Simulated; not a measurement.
# 1 ML Cr on Mo(110), 2 substrate layers: which magnetic order is lowest

A self-consistent run ends on one state, which hangs on the start. Several orders of 1 ML Cr on Mo(110), 2 substrate layers are therefore started and their energies compared.

Method: PBE; plane-wave spin-polarised DFT, collinear, PAW, self-consistent single point; PAW set soft_1.

Report form: the programs' logs are mostly left out.

## (1) The starting structure

The cell holds 3 atoms: 2 Mo and 1 Cr. Cell: a = 2.725 Å, b = 2.725 Å, c = 18.348 Å, α = 90.0°, β = 90.0°, γ = 109.5°. pseudomorphic film on a typed substrate lattice, hard-sphere layer spacings, unrelaxed, 14 A of vacuum. Vacuum lies along c.

Coordinates:

```cif
data_structure
_symmetry_space_group_name_H-M 'P 1'
_symmetry_Int_Tables_number 1
_cell_length_a 2.7252
_cell_length_b 2.7252
_cell_length_c 18.3483
_cell_angle_alpha 90.000
_cell_angle_beta 90.000
_cell_angle_gamma 109.471
_cell_volume 128.48
loop_
_atom_site_label
_atom_site_type_symbol
_atom_site_fract_x
_atom_site_fract_y
_atom_site_fract_z
_atom_site_occupancy
Mo1 Mo 0.00000 0.00000 0.38151 1
Mo2 Mo 0.50000 0.50000 0.50278 1
Cr3 Cr 0.00000 0.00000 0.61849 1
```

## (2) Run 1 (ferro +)

A self-consistent run from these starting moments shows which magnetic state they lead to.

All moments start parallel, the simplest order.

input.yaml reads:

```yaml
crystal:
  lattice:
    - [1.573415, -2.225145, 0.0]
    - [1.573415, 2.225145, 0.0]
    - [0.0, 0.0, 18.348301]
  atoms:
    - { symbol: Mo, position: [0.0, 0.0, 0.381507] }
    - { symbol: Mo, position: [0.5, 0.5, 0.502779] }
    - { symbol: Cr, position: [0.0, 0.0, 0.618493], spin: 2.5 }
magnetization:
  spin_polarized: true
kpoints:
  mp_grid: { grid: [14, 14, 1] }
hamiltonian:
  xc: pbe
  pseudopotentials: { kind: paw, paw: { folder: soft_1 } }
scf:
  occupations: { method: fermi_dirac, width: 0.15 }
  lower_state_search: "off"
checkpoint:
  write: ground.run
  compress: false
  write_wavefunctions: false
  write_every: 100000
```

Started as:

```
$ dft run input.yaml --threads 4 --pin off --max-ram 8192MiB --backend cpu --events-out ev --progress --plain --runs-dir out
```

Run time: 41 s. Hardware: 4 threads of Arm Neoverse V2, shared host; peak memory 0.55 GiB; 2.6 min of CPU time.

Site moment by atom:

```csv
atom,site moment (μB)
Mo1,0.05
Mo2,-0.15
Cr3,1.36
```

The run ends ferromagnetic, with moments up to 1.36 μB.

## (3) Run 2 (antiferro q=(1/2,1/2,0) +−)

Wavevectors q are in fractions of the reciprocal vectors of the first cell as typed.

Opposed moments come next; the k mesh has the same density, so that energies compare.

This order needs a doubled cell of 6 atoms.

input.yaml, the sections that differ from step 2:

```yaml
crystal:
  lattice:
    - [3.14683, -4.45029, 0.0]
    - [3.14683, 0.0, 0.0]
    - [0.0, 0.0, 18.348301]
  atoms:
    - { symbol: Mo, position: [0.0, 0.0, 0.381507] }
    - { symbol: Mo, position: [0.5, 0.0, 0.381507] }
    - { symbol: Mo, position: [0.0, 0.5, 0.502779] }
    - { symbol: Mo, position: [0.5, 0.5, 0.502779] }
    - { symbol: Cr, position: [0.0, 0.0, 0.618493], spin: 2.5 }
    - { symbol: Cr, position: [0.5, 0.0, 0.618493], spin: -2.5 }
kpoints:
  mp_grid: { grid: [7, 14, 1] }
# magnetization, hamiltonian, scf, checkpoint: as in step 2
```

Wall time 17 s (4 threads); peak memory 0.92 GiB; 63 s of CPU time.

Site moment by atom:

```csv
atom,site moment (μB)
Mo1,0.09
Mo2,-0.09
Mo3,-0.26
Mo4,0.26
Cr5,2.74
Cr6,-2.74
```

The run ends antiferromagnetic, with moments up to 2.74 μB, 111 meV an atom below the first run in free energy.

## (4) Run 3 (antiferro q=(0,1/2,0) +−)

This order needs a doubled cell of 6 atoms.

This run holds the same structure in another cell (a 5.450 → 2.725 Å, b 3.147 → 5.450 Å, γ 54.7 → 109.5°).

input.yaml, the sections that differ from step 3:

```yaml
crystal:
  lattice:
    - [1.573415, -2.225145, 0.0]
    - [3.14683, 4.45029, 0.0]
    - [0.0, 0.0, 18.348301]
  atoms:
    - { symbol: Mo, position: [0.0, 0.0, 0.381507] }
    - { symbol: Mo, position: [0.0, 0.5, 0.381507] }
    - { symbol: Mo, position: [0.5, 0.25, 0.502779] }
    - { symbol: Mo, position: [0.5, 0.75, 0.502779] }
    - { symbol: Cr, position: [0.0, 0.0, 0.618493], spin: 2.5 }
    - { symbol: Cr, position: [0.0, 0.5, 0.618493], spin: -2.5 }
kpoints:
  mp_grid: { grid: [14, 7, 1] }
# magnetization, hamiltonian, scf, checkpoint: as in step 3
```

Run time: 27 s. Hardware: 4 threads; peak memory 1.1 GiB.

Site moment by atom:

```csv
atom,site moment (μB)
Mo1,-0.09
Mo2,0.09
Mo3,0.00
Mo4,0.00
Cr5,2.61
Cr6,-2.61
```

The run ends antiferromagnetic, with moments up to 2.61 μB, 59.4 meV an atom below the first run in free energy.

## (5) Energies of the orders

Lowest of the starts tried; no proof of the ground state. Ranking, by row:

```csv
typed order,final state,order kept,energy over the lowest (meV an atom),energy (meV a magnetic atom),largest moment (μB),net moment (μB a cell),atoms
"antiferro q=(1/2,1/2,0) +-",antiferromagnetic,yes,0,0,2.737,0,6
"antiferro q=(0,1/2,0) +-",antiferromagnetic,yes,51.97,155.9,2.613,0,6
ferro +,ferromagnetic,yes,111.4,334.1,1.356,1.426,3
```

## (6) Do the couplings give these energies?

Couplings from a run on the lowest state (constrained moments), for some of the shells:

```csv
pair,distance (Å),mean J (meV),range within the shell (meV)
Cr–Cr,2.73,-43.2,0
Cr–Cr,3.15,-6.45,0
Cr–Cr,4.45,-9.81,0
Cr–Cr,5.22,-1.40,0
Cr–Cr,5.45,0.520,0
Cr–Cr,6.29,-0.666,0
Cr–Cr,6.86,-0.324,0
Cr–Cr,7.71,-0.276,0
```

With E = −Σ J e·e over ordered pairs, summed pair by pair out to 8.18 Å, the orders cost (meV a magnetic atom):

```csv
typed order,self-consistent,from the couplings
"antiferro q=(1/2,1/2,0) +-",0.0,0.0
"antiferro q=(0,1/2,0) +-",155.9,112.6
ferro +,334.1,359.8
```

## (7) Summary of results

| Item | Value |
| --- | --- |
| lowest state found | antiferromagnetic (typed antiferro q=(1/2,1/2,0) +−) |
| largest site moment in that state | 2.74 μB |
| net moment a cell in that state | 0 μB |
| next state | antiferromagnetic, 156 meV a magnetic atom higher |

**Reading.** Of the runs that finished, the antiferromagnetic state from the start «antiferro q=(1/2,1/2,0) +−» lies lowest, with moments up to 2.74 μB, 156 meV a magnetic atom below the next, another antiferromagnetic state. The couplings rank the orders as the self-consistent runs do; the largest miss is 43.3 meV, on an order at 156 meV.

What this leaves open: Only free energies at a smearing of 0.15 eV are compared; with states at the Fermi level the differences shift at zero width. Only the starts of this study were tried; further patterns, canted and longer-period orders are not in the ranking. The program's own search for lower states was off in the run that this rests on.

[Logs and program files are shortened in this print: banners, set-up blocks, solver, clock and traceback lines can be left out without a mark of their own.]

[Logs are printed without paths, hosts, clocks, repeated set-up lines and the standing remarks that a program may print on its own settings, such as how far it seeks lower states.]

[Hosts, paths, dates, database ids (printed as entryN), source tags and the programs' standing remarks are cut or masked in the printed files.]

[Where a cell is said to come from a database of computed structures, the database is the Materials Project.]
